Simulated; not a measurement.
**Quasiparticle gap of WSSe/WSSe (multilayer of trigonal-prismatic sheets)**

Wanted: the fundamental gap of WSSe/WSSe (multilayer of trigonal-prismatic sheets) with a many-body correction, and what it costs.

Calculated with an electronic-structure code; LDA, then G0W0 on it, plane waves, PAW.

## 1. Starting point

The cell holds 6 atoms: 2 W, 2 S and 2 Se. Cell: a = 3.252 Å, b = 3.252 Å, c = 46.300 Å, α = 90.0°, β = 90.0°, γ = 120.0°. Regions: layer 1 (WSSe), 3 atoms (1 W, 1 S and 1 Se); layer 2 (WSSe), 3 atoms (1 W, 1 S and 1 Se). Vacuum lies along c.

As a file:

```cif
data_structure
_symmetry_space_group_name_H-M 'P 1'
_symmetry_Int_Tables_number 1
_cell_length_a 3.2525
_cell_length_b 3.2525
_cell_length_c 46.3000
_cell_angle_alpha 90.000
_cell_angle_beta 90.000
_cell_angle_gamma 120.000
_cell_volume 424.18
loop_
_atom_site_label
_atom_site_type_symbol
_atom_site_fract_x
_atom_site_fract_y
_atom_site_fract_z
_atom_site_occupancy
W1 W 0.33333 0.66667 0.43207 1
S2 S 0.66667 0.33333 0.46706 1
Se3 Se 0.66667 0.33333 0.39708 1
W4 W 0.66667 0.33333 0.56793 1
S5 S 0.33333 0.66667 0.60292 1
Se6 Se 0.33333 0.66667 0.53294 1
```

The start is a generated structure, not a measured one. Spin-orbit coupling is left out unless a step names it. The Coulomb interaction is cut off across the vacuum.

## 2. Relaxation

Gaps follow bond lengths, so the structure is brought to rest first.

This step: DFT, LDA, plane waves, PAW; PAW set soft_1.

The input, input.yaml:

```yaml
crystal:
  lattice:
    - [3.2525, 0.0, 0.0]
    - [-1.62625, 2.8167476258, 0.0]
    - [0.0, 0.0, 46.3]
  atoms:
    - { symbol: W, position: [0.3333333333, 0.6666666667, 0.4320734341] }
    - { symbol: S, position: [0.6666666667, 0.3333333333, 0.467062635] }
    - { symbol: Se, position: [0.6666666667, 0.3333333333, 0.3970842333] }
    - { symbol: W, position: [0.6666666667, 0.3333333333, 0.5679265659] }
    - { symbol: S, position: [0.3333333333, 0.6666666667, 0.6029157667] }
    - { symbol: Se, position: [0.3333333333, 0.6666666667, 0.532937365] }
  periodic: [true, true, false]
kpoints:
  mp_grid: { grid: [9, 9, 1] }
hamiltonian:
  xc: lda
  pseudopotentials: { kind: paw, paw: { folder: soft_1 }, xc_functional: pbe }
scf:
  occupations: { method: fermi_dirac, width: 0.02 }
relax:
  f_tol: 0.01
  max_steps: 100
  cell: {}
```

Run with:

```bash
$ dft run input.yaml --threads 3 --pin off --max-ram 92160MiB --backend cuda --events-out ev --progress --plain --runs-dir out --devices 1 --max-vram 13GiB
```

Numbers of over 12 decimals in the logs are rounded to 6 here.

The program printed:

```text
GPUs: using 1 of 1 available (devices: 1).
Engine: dft, x86_64-unknown-linux-gnu
Pseudopotentials: kind: paw
Pseudopotential: W, paw, valence charge 14, recommended cutoff 420 eV (normal), soft_1/W.paw
Pseudopotential: S, paw, valence charge 6, recommended cutoff 420 eV (normal), soft_1/S.paw
Pseudopotential: Se, paw, valence charge 16, recommended cutoff 420 eV (normal), soft_1/Se.paw
Functional definition: SPW92
  exchange = slater_x
  correlation = pw_c
device memory: the entry about to start is reckoned to put 4.6 GiB on a device that reports 52.3 GiB free (of which the cap on the GPU budget leaves the run 13.0 GiB)
GPU FFT provider: cuFFT
GPU libraries: cuBLAS 13.8.2, cuFFT 12.4.0, cuSOLVER 12.3.4
Crystal: 6 atoms, lattice volume = 424.176 Å³
Basis set: ecut = 420 eV, 8435 PW (Γ)
Bands: 44, of which v1, the nominal top of the filled ones, is band 36 counted from 1 (35 counted from 0)
Symmetry: 6 space group operations
Space group: P3m1 (ITA 156), of the structure as read, at distance tolerance 7.5e-5 Å
k-points: 12 of 81 (time reversal used)
Non-local potential: W, projectors of the file, l = 0: 3, l = 1: 2, l = 2: 2, l = 3: 1
Non-local potential: S, projectors of the file, l = 0: 2, l = 1: 2, l = 2: 1
Non-local potential: Se, projectors of the file, l = 0: 2, l = 1: 2, l = 2: 3, l = 3: 1
PAW form: soft (Blöchl's): semilocal exchange-correlation on the pseudo side does not see the compensation charge
PAW frozen core: W, regenerated for the run's functional, and the local potential with it (the file was generated under x = pbe(κ = 0.804, μ = 0.219515), c = pbe(β = 0.066725))
PAW frozen core: S, regenerated for the run's functional, and the local potential with it (the file was generated under x = pbe(κ = 0.804, μ = 0.219515), c = pbe(β = 0.066725))
PAW frozen core: Se, regenerated for the run's functional, and the local potential with it (the file was generated under x = pbe(κ = 0.804, μ = 0.219515), c = pbe(β = 0.066725))
PAW one-centre angular grid: W, 590 points (default); XC on 64 Gauss nodes
PAW one-centre angular grid: S, 110 points (default); XC on 64 Gauss nodes
PAW one-centre angular grid: Se, 590 points (default); XC on 64 Gauss nodes
Initial density: superposition of atomic densities (neutral atoms: chi_scale 0, normalization atom)
Initial wavefunctions: pseudopotential atomic-orbital guess
GPU buffer pool allocated for 184320 grid points (all kernels)
GPU transforms: local potential and band sums: pruned to the plane-wave sphere, on 24×24×320
Functional: x = slater, c = lda
SCF iter   1: F=—  HF=-32771.836564 eV  |F-HF|=—  |Δ(HF+E_count)|=         —  Δρ=2.00e-2  dr2=2.36e0  ethr=3.10e-3  ⟨swp⟩=17.5  Hψ=3748  notcnv=0
preconditioner: auto → Resta (q_TF=auto, 2.030 Å⁻¹)  ε∞=2.6  [insulator: Δε(μ)=1.205 eV  Ē_g=8.644 eV  σ=0.020 eV  W_gap=1.00  n_scr=28 (ndim 8)  ℏωp=10.8 eV  f_vac=0.713  D(μ)=0.00/eV (n_scr^D=0)  ε∞_Penn≈2.6  vacuum switching on, ρ_ref=5.4e-3 e/Å³]
SCF iter   2: F=—  HF=-32771.217468 eV  |F-HF|=—  |Δ(HF+E_count)|=   6.19e-1  Δρ=9.25e-3  dr2=9.62e-1  ethr=3.10e-3  ⟨swp⟩=3.9  Hψ=1040  notcnv=0  defer=21
SCF iter   3: F=—  HF=-32771.220769 eV  |F-HF|=—  |Δ(HF+E_count)|=   3.30e-3  Δρ=6.70e-3  dr2=1.62e0  ethr=1.34e-3  ⟨swp⟩=4.3  Hψ=1187  notcnv=0  defer=23
SCF iter   4: F=—  HF=-32771.071579 eV  |F-HF|=—  |Δ(HF+E_count)|=   1.49e-1  Δρ=2.06e-3  dr2=1.66e-2  ethr=1.34e-3  ⟨swp⟩=4.2  Hψ=1201  notcnv=0  defer=24
SCF iter   5: F=—  HF=-32771.074816 eV  |F-HF|=—  |Δ(HF+E_count)|=   3.24e-3  Δρ=1.29e-3  dr2=1.16e-2  ethr=2.31e-5  ⟨swp⟩=4.3  Hψ=1294  notcnv=0  defer=24
SCF iter   6: F=—  HF=-32771.072905 eV  |F-HF|=—  |Δ(HF+E_count)|=   1.91e-3  Δρ=2.68e-4  dr2=6.86e-4  ethr=1.61e-5  ⟨swp⟩=3.6  Hψ=1104  notcnv=0  defer=24
SCF iter   7: F=—  HF=-32771.072822 eV  |F-HF|=—  |Δ(HF+E_count)|=   8.32e-5  Δρ=1.67e-4  dr2=9.70e-4  ethr=9.53e-7  ⟨swp⟩=4.0  Hψ=1283  notcnv=0  defer=24
SCF iter   8: F=—  HF=-32771.072884 eV  |F-HF|=—  |Δ(HF+E_count)|=   6.23e-5  Δρ=6.94e-5  dr2=1.08e-4  ethr=9.53e-7  ⟨swp⟩=2.8  Hψ=711  notcnv=0  defer=24
SCF iter   9: F=—  HF=-32771.072652 eV  |F-HF|=—  |Δ(HF+E_count)|=   2.32e-4  Δρ=1.74e-5  dr2=2.95e-6  ethr=1.50e-7  ⟨swp⟩=3.0  Hψ=788  notcnv=0  defer=24
SCF iter  10: F=—  HF=-32771.073074 eV  |F-HF|=—  |Δ(HF+E_count)|=   4.22e-4  Δρ=9.35e-6  dr2=1.22e-6  ethr=4.09e-9  ⟨swp⟩=3.9  Hψ=1173  notcnv=0  defer=24
SCF iter  11: F=—  HF=-32771.073074 eV  |F-HF|=—  |Δ(HF+E_count)|=   1.03e-7  Δρ=7.16e-6  dr2=6.77e-7  ethr=1.69e-9  ⟨swp⟩=3.0  Hψ=857  notcnv=0  defer=24
SCF iter  12: F=—  HF=-32771.073074 eV  |F-HF|=—  |Δ(HF+E_count)|=   2.75e-9  Δρ=2.92e-6  dr2=1.22e-7  ethr=9.40e-10  ⟨swp⟩=2.7  Hψ=833  notcnv=0  defer=24
SCF iter  13: F=-32771.073074 eV  HF=-32771.073074 eV  |F-HF|=1.59e-8  |Δ(HF+E_count)|=   8.92e-9  Δρ=1.11e-6  dr2=2.33e-8  ethr=1.39e-10  ⟨swp⟩=6.7  Hψ=2167  notcnv=0
SCF 1 converged in 13 iterations: F = -32771.073074 eV  dr2 = 2.33e-8
  greatest PAW one-centre occupation: 1.000 electrons in one spin orbital (limit 2), on the Se atom at site 5 (counted from 0), in its partial waves of l = 2
relax step   1: F+E_penalty+E_count = -32771.07307374 eV  Δ(F+E_penalty+E_count) = +0.000e0 eV  max|allowed force component| = 2.511e0 eV/Å  Δτ_max = 0.0000 Å  P = -8.125 N/m  Ω = 424.176 Å³  fix = [c, alpha, beta]  reactions: c -0.000 N/m  (13 SCF iters, dr2 threshold 1.00e-7 eV, accepted)
[...]
relax step   2: F+E_penalty+E_count = -32771.28576691 eV  Δ(F+E_penalty+E_count) = -2.127e-1 eV  max|allowed force component| = 1.484e0 eV/Å  Δτ_max = 0.1976 Å  P = +5.701 N/m  Ω = 396.115 Å³  energy of the carried Pulay correction = +2.239e-3 eV  fix = [c, alpha, beta]  reactions: c +0.000 N/m  (10 SCF iters, dr2 threshold 6.00e-7 eV, accepted)
[...]
relax step   3: F+E_penalty+E_count = -32771.39433671 eV  Δ(F+E_penalty+E_count) = -1.086e-1 eV  max|allowed force component| = 5.594e-2 eV/Å  Δτ_max = 0.1949 Å  P = -1.105 N/m  Ω = 409.631 Å³  energy of the carried Pulay correction = +1.142e-3 eV  fix = [c, alpha, beta]  reactions: c -0.000 N/m  (10 SCF iters, dr2 threshold 6.00e-7 eV, accepted)
[...]
relax step   4: F+E_penalty+E_count = -32771.40037539 eV  Δ(F+E_penalty+E_count) = -6.039e-3 eV  max|allowed force component| = 1.475e-1 eV/Å  Δτ_max = 0.0998 Å  P = -0.435 N/m  Ω = 407.605 Å³  energy of the carried Pulay correction = +1.304e-3 eV  fix = [c, alpha, beta]  reactions: c -0.000 N/m  (10 SCF iters, dr2 threshold 6.00e-7 eV, accepted)
[...]
relax step   5: F+E_penalty+E_count = -32771.40152502 eV  Δ(F+E_penalty+E_count) = -1.150e-3 eV  max|allowed force component| = 1.063e-2 eV/Å  Δτ_max = 0.0245 Å  P = +0.116 N/m  Ω = 406.784 Å³  energy of the carried Pulay correction = +1.370e-3 eV  fix = [c, alpha, beta]  reactions: c +0.000 N/m  (8 SCF iters, dr2 threshold 6.00e-7 eV, accepted)
[...]
relax step   6: F+E_penalty+E_count = -32771.40158807 eV  Δ(F+E_penalty+E_count) = -6.305e-5 eV  max|allowed force component| = 7.340e-4 eV/Å  Δτ_max = 0.0089 Å  P = -0.001 N/m  Ω = 407.125 Å³  energy of the carried Pulay correction = +1.343e-3 eV  fix = [c, alpha, beta]  reactions: c -0.000 N/m  (8 SCF iters, dr2 threshold 8.84e-9 eV, accepted)
[...]
relax step   7: F+E_penalty+E_count = -32771.40027260 eV  Δ(F+E_penalty+E_count) = +1.315e-3 eV  max|allowed force component| = 9.819e-4 eV/Å  Δτ_max = 0.0000 Å  P = -0.006 N/m  Ω = 407.125 Å³  fix = [c, alpha, beta]  reactions: c -0.000 N/m  stress off target by 5.85e-3 N/m on what of the cell is left free  SCF on the basis re-selected at this cell (its energy is not comparable with the rows above)  (8 SCF iters)
basis re-selected at this cell: Δ(F+E_penalty+E_count) = +1.315e-3 eV, ΔP = -0.004 N/m vs the last step (what re-selecting the basis moved, of the pressure what is left beyond the Pulay correction that the steps carried, after the strain that the cell walked since its last selection, with what the two solves' SCF thresholds leave and, on support functions, any second-order correction that the steps lacked; it is no m [...]
SCF converged after 8 iterations
Free energy (F): -32771.400273 eV
Harris-Foulkes:  -32771.400273 eV  (|F-HF|=2.40e-10)
Internal energy: -32771.400273 eV  (E = F + TS)
E sigma→0 (E₀):  -32771.400273 eV
Fermi energy:    -4.711773 eV
--- Per-component energies (eV) ---
  E_band       = -2306.298304
  E_kinetic    = 1286.588359
  E_local      = -418379.205434  (includes V_loc(G=0)·N_el)
  E_nonlocal   = -668.184345
  E_hartree    = 208506.218543
  E_xc         = -880.981348
  E_vxc        = -814.388770  (∫ρ·V_xc dr)
  E_paw        = -21894.374979  (= ΣΔE_a)
  E_vpaw       = -743.544461  (= ΣTr[D̂ρ^β])
  E_aug_tail   = -0.000420  (compensation charges beyond the density's cutoff)
  E_ewald      = 199253.231737
  E_core_change = 5.307614  (= ΣΔE_core)
  E_smearing   = -0.000000  (= −TS)
  E_closure    = -0.000000  (closes the sum)
  Σ components = -32771.400273   (vs F -32771.400273, Δ=0.00e0)
--- Forces (eV/Å), atoms counted from 1 ---
  atom   1  W      0.00000000     0.00000000    -0.00072985
  atom   2  S      0.00000000    -0.00000000     0.00086070
  atom   3  Se    -0.00000000    -0.00000000    -0.00018446
  atom   4  W      0.00000000    -0.00000000    -0.00070374
  atom   5  S     -0.00000000     0.00000000     0.00055426
  atom   6  Se     0.00000000     0.00000000    -0.00052438
  max |Σ_I F_I| component: 7.27e-4 eV/Å
--- 2D stress c σ (N/m, compression-positive) ---
       -0.005852       0.000000      -0.000000
        0.000000      -0.005852       0.000000
       -0.000000       0.000000      -0.000000
  P = ½ c Tr σ = -0.0059 N/m
--- Band table (eV; the first three rows and the last of 12) ---
  k-point 0: bands = [... 32 lower, -6.5850, -6.5850, -5.9524, -5.2507, -2.9025, -2.9025, -2.5993 (-2.5993°), -2.5993 (-2.5993°), ... 4 higher]
  k-point 1: bands = [... 32 lower, -6.8498, -6.6952, -5.9602, -5.4786, -3.2866, -3.0348, -2.8983, -2.5861, ... 4 higher]
  k-point 2: bands = [... 32 lower, -7.0091, -6.9796, -6.5741, -6.0572, -3.8936, -3.2729, -3.2395, -2.6696, ... 4 higher]
  k-point 11: bands = [... 32 lower, -8.2182, -7.7002, -5.9967, -5.3876, -4.1001, -3.4912, -3.0774, -2.1639, ... 4 higher]
  ° read free of the cell's end (the report's vacuum.weakly_bound_levels)
--- Relaxed structure (6 steps of the walk, 6 accepted, 1 SCFs on fresh bases) ---
  F+E_penalty+E_count = -32771.40027260 eV   max|allowed force component| = 9.819e-4 eV/Å   (the final SCF, on the basis selected at the relaxed cell)
  cell:  # Å, volume = 407.1252 Å³
    - [3.186458, 0.0, 0]
    - [-1.593229, 2.759554, 0]
    - [0, 0, 46.3]
  atoms:
    - { symbol: W, position: [0.333333, 0.666667, 0.433895] }
    - { symbol: S, position: [0.666667, 0.333333, 0.466930] }
    - { symbol: Se, position: [0.666667, 0.333333, 0.397226] }
    - { symbol: W, position: [0.666667, 0.333333, 0.568574] }
    - { symbol: S, position: [0.333333, 0.666667, 0.601540] }
    - { symbol: Se, position: [0.333333, 0.666667, 0.531835] }
```

Elapsed: 20 s, on 1 × NVIDIA H100 80GB HBM3 (shared by 6 runs) with 3 threads of AMD EPYC 7R13 (Zen 3), shared host; peak memory 1 GiB.

The steps of the relaxation:

| step | energy less that of the first step (eV) | largest force component (eV/Å) | volume (Å³) |
| --- | --- | --- | --- |
| 1 | 0.0000 | 2.5106 | 424.18 |
| 2 | -0.2127 | 1.4838 | 396.11 |
| 3 | -0.3213 | 0.0559 | 409.63 |
| 4 | -0.3273 | 0.1475 | 407.60 |
| 5 | -0.3285 | 0.0106 | 406.78 |
| 6 | -0.3285 | 0.0007 | 407.13 |
| 7* | -0.3272 | 0.0010 | 407.13 |

Relaxation steps marked * repeat the geometry before them on a plane-wave basis chosen anew for their cell, so energy and pressure can jump there.

Forces are held to the 6 operations that the run works with; a distortion that breaks them can't arise in this run.

| cell as run | before | after | change |
| --- | --- | --- | --- |
| a (Å) | 3.252 | 3.186 | -2.0 % |
| b (Å) | 3.252 | 3.186 | -2.0 % |

The atoms that moved most (Å, along periodic axes as changes of fractional coordinates times the final cell, across vacuum about the mean position):

| atom | dx | dy | dz | length |
| --- | --- | --- | --- | --- |
| W1 | 0.000 | 0.000 | 0.084 | 0.084 |
| S5 | 0.000 | 0.000 | -0.064 | 0.064 |
| Se6 | 0.000 | 0.000 | -0.051 | 0.051 |
| W4 | 0.000 | 0.000 | 0.030 | 0.030 |
| Se3 | 0.000 | 0.000 | 0.007 | 0.007 |
| S2 | 0.000 | 0.000 | -0.006 | 0.006 |

Final coordinates:

```xyz
6
Lattice="3.1865 0.0000 0.0000 -1.5932 2.7596 0.0000 0.0000 0.0000 46.3000" Properties=species:S:1:pos:R:3
W     0.0000    1.8397   20.0894
S     1.5932    0.9199   21.6189
Se    1.5932    0.9199   18.3916
W     1.5932    0.9199   26.3250
S     0.0000    1.8397   27.8513
Se    0.0000    1.8397   24.6239
```

[end of part 1 of 3]

[Paths, hosts, dates, memory and timing lines, banners, echoed tables and standing remarks are left out of the program output.]

[Logs are printed without paths, hosts, clocks, repeated set-up lines and the standing remarks that a program may print on its own settings, such as how far it seeks lower states.]

[Runs of the session that timed out or met a known fault of the program may be left out.]

[Cells called generated may have been cut or substituted from an entry of the Crystallography Open Database or the Materials Project.]

[Hosts, paths, dates, database ids (printed as entryN), source tags and the programs' standing remarks are cut or masked in the printed files.]
